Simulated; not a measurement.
# Simulated STM of V monolayer on Hf(0001), started ferromagnetic, part 3 of 4

Wanted: filled- and empty-state images of V monolayer on Hf(0001), started ferromagnetic.

Plane-wave DFT, PBE, built-in PAW (the session's first sound run).

So far. Step 2 (Relaxation): The work function of the upper face is 3.53 eV.

In doubt: warnings of the run leave room for a lower electronic state (steps 3, 4), so energies may not be the lowest and differences between runs may mislead.

### Step 3. Images and spectra (continued)

Level of this step: plane-wave DFT, PBE, built-in PAW; Tersoff-Hamann images.

Spin density in the ca plane at fractional y = 0.000, with atoms of Hf and V within 0.2 Å of it.

Ten even steps from '0' (0.0 e/Å³) to '9' (2.1 e/Å³), each cell a mean:
```
00000000000000000000000157400000000000000000
00000000000000000000000111100000000000000000
00000000000000000000000000000000000000000000
00000000000000000000000000000000000000000000
00000000000000000000000000000000000000000000
00000000000000000000000000000000000000000000
00000000000000000000000111100000000000000000
00000000000000000000000157400000000000000000
00000000000000000000000179400000000000000000
00000000000000000000000133200000000000000000
00000000000000000000000000000000000000000000
00000000000000000000000000000000000000000000
00000000000000000000000000000000000000000000
00000000000000000000000000000000000000000000
00000000000000000000000000000000000000000000
00000000000000000000000133200000000000000000
00000000000000000000000179400000000000000000
```
Columns run along c (16.0 Å, from fractional 0.34 to 0.94 of the cell), rows up along a (6.4 Å). Atoms in or near the plane, at fractional coordinates: Hf at (0.50, 0.00), Hf at (0.50, 0.50), V at (0.68, 0.00), V at (0.68, 0.50).

Band density in the ca plane at fractional y = 0.000, with atoms of Hf and V within 0.2 Å of it.

Values in units of 1e-2 Å⁻³, 9 rows by 16 columns, each cell a mean:
```
0.7 0.2 0.2 0.5 0.4 0.4 0.2 0.1 1.1 2.2 0.2 0.0 0.0 0.0 0.0 0.0
0.2 0.2 0.2 0.2 0.2 0.1 0.1 0.1 0.2 0.2 0.0 0.0 0.0 0.0 0.0 0.0
0.2 0.2 0.2 0.2 0.2 0.1 0.1 0.1 0.1 0.1 0.0 0.0 0.0 0.0 0.0 0.0
0.5 0.2 0.2 0.3 0.3 0.3 0.2 0.1 0.7 1.4 0.1 0.0 0.0 0.0 0.0 0.0
1.0 0.2 0.2 0.7 0.5 0.7 0.2 0.1 1.8 4.1 0.3 0.0 0.0 0.0 0.0 0.0
0.4 0.2 0.2 0.2 0.3 0.2 0.1 0.1 0.4 0.7 0.1 0.0 0.0 0.0 0.0 0.0
0.2 0.2 0.2 0.2 0.2 0.1 0.1 0.1 0.1 0.1 0.0 0.0 0.0 0.0 0.0 0.0
0.3 0.2 0.2 0.2 0.3 0.2 0.1 0.1 0.3 0.4 0.1 0.0 0.0 0.0 0.0 0.0
0.9 0.2 0.2 0.6 0.5 0.6 0.2 0.1 1.5 3.5 0.2 0.0 0.0 0.0 0.0 0.0
```
Columns run along c (16.0 Å, from fractional 0.34 to 0.94 of the cell), rows up along a (6.4 Å). Atoms in or near the plane, at fractional coordinates: Hf at (0.50, 0.00), Hf at (0.50, 0.50), V at (0.68, 0.00), V at (0.68, 0.50).

Band density in the ca plane at fractional y = 0.000, with atoms of Hf and V within 0.2 Å of it.

Ten steps, logarithmic in the rise over the least value, from '0' (0.00 Å⁻³) to '9' (0.71 Å⁻³), each cell a mean:
```
43222122233333332111123689842000000000000000
32222222222343222111223566542000000000000000
32222222222332222222222333321000000000000000
22222222222232222222222222211000000000000000
22222222222232222222222222211000000000000000
32222222222332222222222333321000000000000000
32222222222343222111223566642000000000000000
43222122233333332111123689842000000000000000
43222122334334432111123699841000000000000000
43222122223343322111123577742000000000000000
32222222222333222112223444431000000000000000
22222222222332222222222222221000000000000000
22222222222232222222222222211000000000000000
22222222222332222222222222221000000000000000
32222222222333222112223444431000000000000000
43222122223343322111123577742000000000000000
43222122334334432111123699841000000000000000
```
Columns run along c (16.0 Å, from fractional 0.34 to 0.94 of the cell), rows up along a (6.4 Å). Atoms in or near the plane, at fractional coordinates: Hf at (0.50, 0.00), Hf at (0.50, 0.50), V at (0.68, 0.00), V at (0.68, 0.50).

By hand: a state at energy E under a flat barrier decays with κ = 0.512 √(barrier in eV) Å⁻¹. For the window at +0.05 V the mean barrier is 3.51 − (+0.03) = 3.48 eV, so κ = 0.96 Å⁻¹ for states at the zone centre; the fit gives 0.89 Å⁻¹. It is smaller, as where the barrier has not reached its full height so near the surface.

Over the biases and setpoints the corrugation runs from 0.0028 to 0.15 Å.

### Step 4. Varying the input

A run with a changed input: it repeats the earlier run that gave the images with kpoints.mp_grid.grid from [12, 24, 1] to [3, 6, 1]; its output block differs too.

File input.yaml:

```yaml
crystal:
  lattice:
    - [6.4, 0.0, 0.0]
    - [1.6, 2.7712812921, 0.0]
    - [0.0, 0.0, 26.9338752]
  atoms:
    - { symbol: Hf, position: [0.0, 0.0, 0.3155877102] }
    - { symbol: Hf, position: [0.5, 0.0, 0.3155877102] }
    - { symbol: Hf, position: [0.33333333, 0.66666667, 0.4095660174] }
    - { symbol: Hf, position: [0.83333333, 0.66666667, 0.4095660174] }
    - { symbol: Hf, position: [-1.02e-08, 1.02e-08, 0.5036611093] }
    - { symbol: Hf, position: [0.4999999898, 1.02e-08, 0.5036611093] }
    - { symbol: Hf, position: [0.3333333131, 0.6666666869, 0.6016940558] }
    - { symbol: Hf, position: [0.8333333131, 0.6666666869, 0.6016940558] }
    - { symbol: V, position: [-1.77e-08, 1.77e-08, 0.6779653488], spin: 3.0 }
    - { symbol: V, position: [0.4999999823, 1.77e-08, 0.6779653488], spin: 3.0 }
magnetization:
  spin_polarized: true
kpoints:
  mp_grid: { grid: [3, 6, 1] }
hamiltonian:
  xc: pbe
scf:
  occupations: { method: fermi_dirac, width: 0.05 }
  convergence: { dr2_threshold: 1.0e-09 }
  n_extra_bands: 22
efield:
  axis: 3
  dipole_correction: true
  ramp_position: 0.97
  ramp_width: 0.06
output:
  band_densities: [{ e_range: [-0.4, 0] }, { e_range: [0, 0.4] }]
  write_potential: true
  write_density: true
  volumetric_format: npy
```

On the command line:

```
$ dft run input.yaml --threads 4 --pin off --max-ram 6144MiB --backend cpu --events-out ev --progress --plain --runs-dir out
```

Numbers of over 12 decimals in the logs are rounded to 6 here.

The log of the run:

```text
[...]
Crystal: 10 atoms, lattice volume = 477.705 Å³
Basis set: ecut = 420 eV, 9399 PW (Γ)
Bands: 139, of which v1, the nominal top of the filled ones, is band 117 counted from 1 (116 counted from 0)
Symmetry: 4 space group operations
k-points: 8 of 18 (time reversal used)
[...]
Starting moments: Σ|m| = 6 μB on 2 of 10 sites
[...]
SCF iter   1: F=—  HF=-131595.031749 eV  |F-HF|=—  |Δ(HF+E_count)|=         —  Δρ=2.82e-2 (↑2.82e-2 ↓2.31e-2)  dr2=9.48e1  dr2_m=1.66e0  M=3.954 μB ∫|m|=4.491 μB  β_m=0.88  ethr=3.10e-3  p=-0.000 e·Å  D=-4.16e-7 V/Å  ΔV_dip=0.00 eV  dr2_dipole=2.30e1  V_vac-E_F(+/−)=6.76/6.76 eV  ⟨swp⟩=7.1  Hψ=7297  notcnv=0  defer=2
[...]
SCF iter  22: F=-131590.144208 eV  HF=-131590.144208 eV  |F-HF|=1.54e-9  |Δ(HF+E_count)|=  3.20e-10  Δρ=1.72e-7 (↑1.72e-7 ↓1.57e-7)  dr2=8.93e-10  dr2_m=9.38e-11  M=3.428 μB ∫|m|=6.659 μB  ethr=1.00e-12  p=0.082 e·Å  D=3.11e-2 V/Å  ΔV_dip=-0.84 eV  dr2_dipole=1.57e-10  V_vac-E_F(+/−)=3.48/4.32 eV  ⟨swp⟩=11.5  Hψ=7903  notcnv=0
SCF 1 converged in 22 iterations: F = -131590.144208 eV  dr2 = 8.93e-10
[...]
SCF converged after 22 iterations
Magnetization: 3.4278 μB (118.7139 up, 115.2861 down)
Absolute magnetization: 6.6729 μB (∫|ρ↑−ρ↓|, with the PAW one-centre terms)
[...]
Per-site moments (μB) at R_I (Å): [(-0.253946, 1.292666), (-0.253946, 1.292666), (0.00276365, 1.292666), (0.00276365, 1.292666), (0.026136, 1.293715), (0.026136, 1.293715), (-0.070027, 1.139681), (-0.070027, 1.139681), (1.925963, 1.139681), (1.925963, 1.139681)]
Free energy (F): -131590.144208 eV
[...]
Internal energy: -131590.064866 eV  (E = F + TS)
E sigma→0 (E₀):  -131590.104537 eV
Entropy (-TS):   -0.079342 eV (-7.934 meV/atom)
Fermi energy:    6.309771 eV
Dipole field:    D = 0.031104 V/Å  (p = 0.082113 e·Å, saw-weighted, corrected)
Work function:   Φ+ = 3.4814 eV   Φ− = 4.3192 eV
[...]
--- Band table (eV; the first three rows and the last of 16) ---
  k-point 0 ↑: bands = [... 113 lower, 5.8212, 5.9122, 6.1541, 6.1541, 6.4579, 6.6463, 6.7769, 6.8763, ... 18 higher]
  k-point 1 ↑: bands = [... 113 lower, 5.8525, 5.9018, 5.9123, 6.0771, 6.2476, 6.3862, 6.3869, 6.5451, ... 18 higher]
  k-point 2 ↑: bands = [... 113 lower, 5.5926, 5.6047, 5.6564, 5.8525, 5.8873, 6.2476, 6.4781, 6.6310, ... 18 higher]
  k-point 7 ↓: bands = [... 113 lower, 5.6986, 5.8772, 5.8772, 6.5638, 6.5638, 6.8016, 6.8016, 7.0352, ... 18 higher]
--- Band densities, each state counted as filled ---
  window                                       electrons  max residual (eV)  cut levels
  e_range: [-0.4, 0]                 2.388889 + 2.000000             1.6e-6           0
  e_range: [0, 0.4]                  3.333333 + 1.888889             5.1e-6           0
```

It took 38 s on 4 threads of Intel Xeon 6975P-C (Granite Rapids), shared host; peak memory 2.2 GiB.

```csv
quantity,this run,earlier run,difference
"work function, upper face (eV)",3.481,3.507,-0.025
"work function, lower face (eV)",4.319,4.373,-0.054
dipole along the normal (e·Å),0.08211,0.08489,-0.0028
total moment (μB),3.428,4.246,-0.82
decay constant at -0.4 V (Å⁻¹),0.9603,0.9841,-0.024
"corrugation at -0.4 V, setpoint from 3 Å (Å)",0.06380,0.1049,-0.041
"corrugation at -0.4 V, setpoint from 3 Å, polarised tip (Å)",0.1407,0.09698,0.044
decay constant at +0.4 V (Å⁻¹),0.8905,0.9212,-0.031
"corrugation at +0.4 V, setpoint from 3 Å (Å)",0.1271,0.09420,0.033
```

What moves beyond 0.01 in its unit (for the dipole 0.5 % and 5e-5 e·Å, for corrugations under 0.1 Å a tenth of their size): total moment (-0.818 μB), dipole along the normal (-0.00278 e·Å), work function, lower face (-0.0537 eV), corrugation at -0.4 V, setpoint from 3 Å, polarised tip (+0.0438 Å) and corrugation at -0.4 V, setpoint from 3 Å (-0.0411 Å), among others.

The change shows in the results, which are not taken further.

### Step 5. Varying the input

Another changed input: it repeats the earlier run that gave the images with scf.occupations.width from 0.05 removed, scf.occupations.method from fermi_dirac to tetrahedron_uncorrected and scf.n_extra_bands from 22 to 8; its output block differs too.

input.yaml, as its differences from that of step 4:

```diff
@@ -19,3 +19,3 @@
 kpoints:
-  mp_grid: { grid: [3, 6, 1] }
+  mp_grid: { grid: [12, 24, 1] }
 hamiltonian:
@@ -23,5 +23,5 @@
 scf:
-  occupations: { method: fermi_dirac, width: 0.05 }
+  occupations: { method: tetrahedron_uncorrected }
   convergence: { dr2_threshold: 1.0e-09 }
-  n_extra_bands: 22
+  n_extra_bands: 8
 efield:
```

The log of the run:

```text
[...]
Crystal: 10 atoms, lattice volume = 477.705 Å³
Basis set: ecut = 420 eV, 9399 PW (Γ)
Bands: 125, of which v1, the nominal top of the filled ones, is band 117 counted from 1 (116 counted from 0)
Symmetry: 4 space group operations
k-points: 85 of 288 (time reversal used)
[...]
Starting moments: Σ|m| = 6 μB on 2 of 10 sites
[...]
SCF iter   1: F=—  HF=-131594.986854 eV  |F-HF|=—  |Δ(HF+E_count)|=         —  Δρ=2.98e-2 (↑2.01e-2 ↓2.98e-2)  dr2=1.71e2  dr2_m=5.16e-1  M=5.472 μB ∫|m|=6.300 μB  β_m=0.30  ethr=3.10e-3  p=-0.000 e·Å  D=-4.16e-7 V/Å  ΔV_dip=0.00 eV  dr2_dipole=8.96e1  V_vac-E_F(+/−)=6.97/6.97 eV  ⟨swp⟩=6.4  Hψ=72171  notcnv=0
[...]
SCF iter  10: F=—  HF=-131590.088456 eV  |F-HF|=—  |Δ(HF+E_count)|=   1.66e-2  Δρ=3.92e-3 (↑3.76e-3 ↓3.92e-3)  dr2=3.93e-2  dr2_m=6.21e-2  M=4.678 μB ∫|m|=5.870 μB  β_m=1.20  ethr=3.20e-5  p=0.171 e·Å  D=6.49e-2 V/Å  ΔV_dip=-1.75 eV  dr2_dipole=4.19e-2  V_vac-E_F(+/−)=3.53/5.27 eV  ⟨swp⟩=4.3  Hψ=27154  notcnv=0  defer=405
[...]
spin-set hold released at iteration 10 (site moments contracting): the magnetisation degrees of freedom join the quasi-Newton model from the next iteration; the mixer history was flushed
SCF iter  11: F=—  HF=-131591.206488 eV  |F-HF|=—  |Δ(HF+E_count)|=    1.12e0  Δρ=3.29e-2 (↑3.29e-2 ↓9.16e-3)  dr2=1.84e2  dr2_m=8.63e-1  M=2.893 μB ∫|m|=4.291 μB  β_m=1.20  ethr=1.68e-5  p=0.030 e·Å  D=1.15e-2 V/Å  ΔV_dip=-0.31 eV  dr2_dipole=1.21e2  V_vac-E_F(+/−)=4.02/4.32 eV  ⟨swp⟩=11.8  Hψ=87512  notcnv=0  defer=487  κ⁻¹=1.0e0(r=1)
[...]
SCF iter  33: F=-131590.130342 eV  HF=-131590.130342 eV  |F-HF|=1.16e-10  |Δ(HF+E_count)|=   1.83e-9  Δρ=4.74e-8 (↑4.74e-8 ↓2.37e-8)  dr2=3.18e-11  dr2_m=3.61e-12  M=4.863 μB ∫|m|=5.868 μB  ethr=1.00e-12  p=0.086 e·Å  D=3.28e-2 V/Å  ΔV_dip=-0.88 eV  dr2_dipole=7.89e-12  V_vac-E_F(+/−)=3.52/4.40 eV  ⟨swp⟩=2.1  Hψ=41935  notcnv=0
SCF 1 converged in 33 iterations: F = -131590.130342 eV  dr2 = 3.18e-11
[...]
this state was not tested for a lower state beside it, because the mixer in use, unlike msr1, does not test its closes by its own steps (another_mixer; see scf.mixing.algorithm and scf.lower_state_search)
[...]
SCF converged after 33 iterations
[...]
Magnetization: 4.8634 μB (119.4317 up, 114.5683 down)
Absolute magnetization: 5.8798 μB (∫|ρ↑−ρ↓|, with the PAW one-centre terms)
[...]
Per-site moments (μB) at R_I (Å): [(0.065164, 1.292666), (0.065164, 1.292666), (-0.025141, 1.292666), (-0.025141, 1.292666), (0.026576, 1.293715), (0.026576, 1.293715), (-0.063999, 1.139681), (-0.063999, 1.139681), (1.947289, 1.139681), (1.947289, 1.139681)]
Free energy (F): -131590.130342 eV
[...]
Internal energy: -131590.130320 eV  (E = F + TS)
E sigma→0 (E₀):  -131590.130342 eV
Entropy (-TS):   -0.000022 eV (-0.002 meV/atom)
Fermi energy:    6.262525 eV
Dipole field:    D = 0.032768 V/Å  (p = 0.086506 e·Å, saw-weighted, corrected)
Work function:   Φ+ = 3.5222 eV   Φ− = 4.4048 eV
[...]
--- Band table (eV; the first three rows and the last of 170) ---
  k-point 0 ↑: bands = [... 113 lower, 5.8013, 5.8936, 6.1354, 6.1355, 6.1399, 6.5318, 6.6030, 6.7180, ... 4 higher]
  k-point 1 ↑: bands = [... 113 lower, 5.8284, 5.8864, 6.1008, 6.1492, 6.1540, 6.5139, 6.5886, 6.6774, ... 4 higher]
  k-point 2 ↑: bands = [... 113 lower, 5.8240, 5.8588, 6.0471, 6.1812, 6.1908, 6.4542, 6.4627, 6.6540, ... 4 higher]
  k-point 84 ↓: bands = [... 113 lower, 5.6665, 5.9918, 5.9918, 6.3357, 6.3357, 6.6049, 6.6049, 6.7139, ... 4 higher]
--- Band densities, each state counted as filled ---
  window                                       electrons  max residual (eV)  cut levels
  e_range: [-0.4, 0]                 3.201389 + 2.677083             4.5e-6           0
  e_range: [0, 0.4]                  2.631944 + 2.368056             6.0e-6           0
```

The job ended after 11 min (4 threads; peak memory 5.6 GiB).

Numbers from this step:

* total moment: 4.863 μB
* work function, upper face: 3.522 eV
* work function, lower face: 4.405 eV
* dipole along the normal: 0.08651 e·Å
* decay constant at -0.4 V: 0.9887 Å⁻¹
* decay constant at +0.4 V: 0.8939 Å⁻¹
* step between the vacuum levels: -0.8826 eV

Tip height over the top atom over a1 and a2. Constant current at the density 1.827e-04 e/Å^3, sample bias -0.4 V.

Values in Å, 12 rows by 16 columns, each cell a mean:
```
2.98 2.98 3.00 3.02 3.02 3.02 3.00 2.98 2.98 2.99 3.00 3.02 3.02 3.01 3.00 2.98
2.98 2.98 3.01 3.03 3.04 3.03 3.02 3.00 2.98 2.99 3.01 3.03 3.04 3.03 3.02 2.99
2.99 2.98 3.00 3.03 3.05 3.05 3.04 3.01 2.99 2.99 3.01 3.03 3.05 3.05 3.03 3.01
2.99 2.98 2.99 3.02 3.04 3.05 3.05 3.02 2.99 2.98 3.00 3.03 3.05 3.05 3.04 3.02
3.00 2.98 2.98 3.01 3.04 3.05 3.05 3.02 3.00 2.98 2.98 3.01 3.04 3.05 3.04 3.02
3.00 2.97 2.97 2.99 3.02 3.04 3.04 3.03 3.00 2.97 2.97 2.99 3.02 3.04 3.04 3.02
3.00 2.97 2.96 2.97 3.00 3.02 3.03 3.02 3.00 2.97 2.96 2.97 3.00 3.03 3.03 3.02
3.00 2.97 2.95 2.95 2.98 3.00 3.02 3.01 3.00 2.97 2.95 2.96 2.98 3.01 3.02 3.01
2.99 2.98 2.96 2.95 2.97 2.99 3.00 3.00 2.99 2.97 2.95 2.95 2.97 2.99 3.00 3.00
2.99 2.98 2.97 2.96 2.97 2.98 2.99 2.99 2.99 2.98 2.97 2.96 2.97 2.98 2.99 2.99
2.98 2.98 2.98 2.98 2.98 2.98 2.98 2.98 2.98 2.98 2.98 2.98 2.98 2.98 2.98 2.98
2.98 2.98 2.99 3.00 3.00 3.00 2.99 2.98 2.98 2.99 3.00 3.00 3.00 3.00 2.99 2.98
```
Columns: a1 from 0 to 0.978; rows upwards: a2 from 0 to 0.958.

(Continued in part 4 of 4.)

[Logs are printed without paths, hosts, clocks, repeated set-up lines and the standing remarks that a program may print on its own settings, such as how far it seeks lower states.]

[Hosts, paths, dates, database ids (printed as entryN), source tags and the programs' standing remarks are cut or masked in the printed files.]
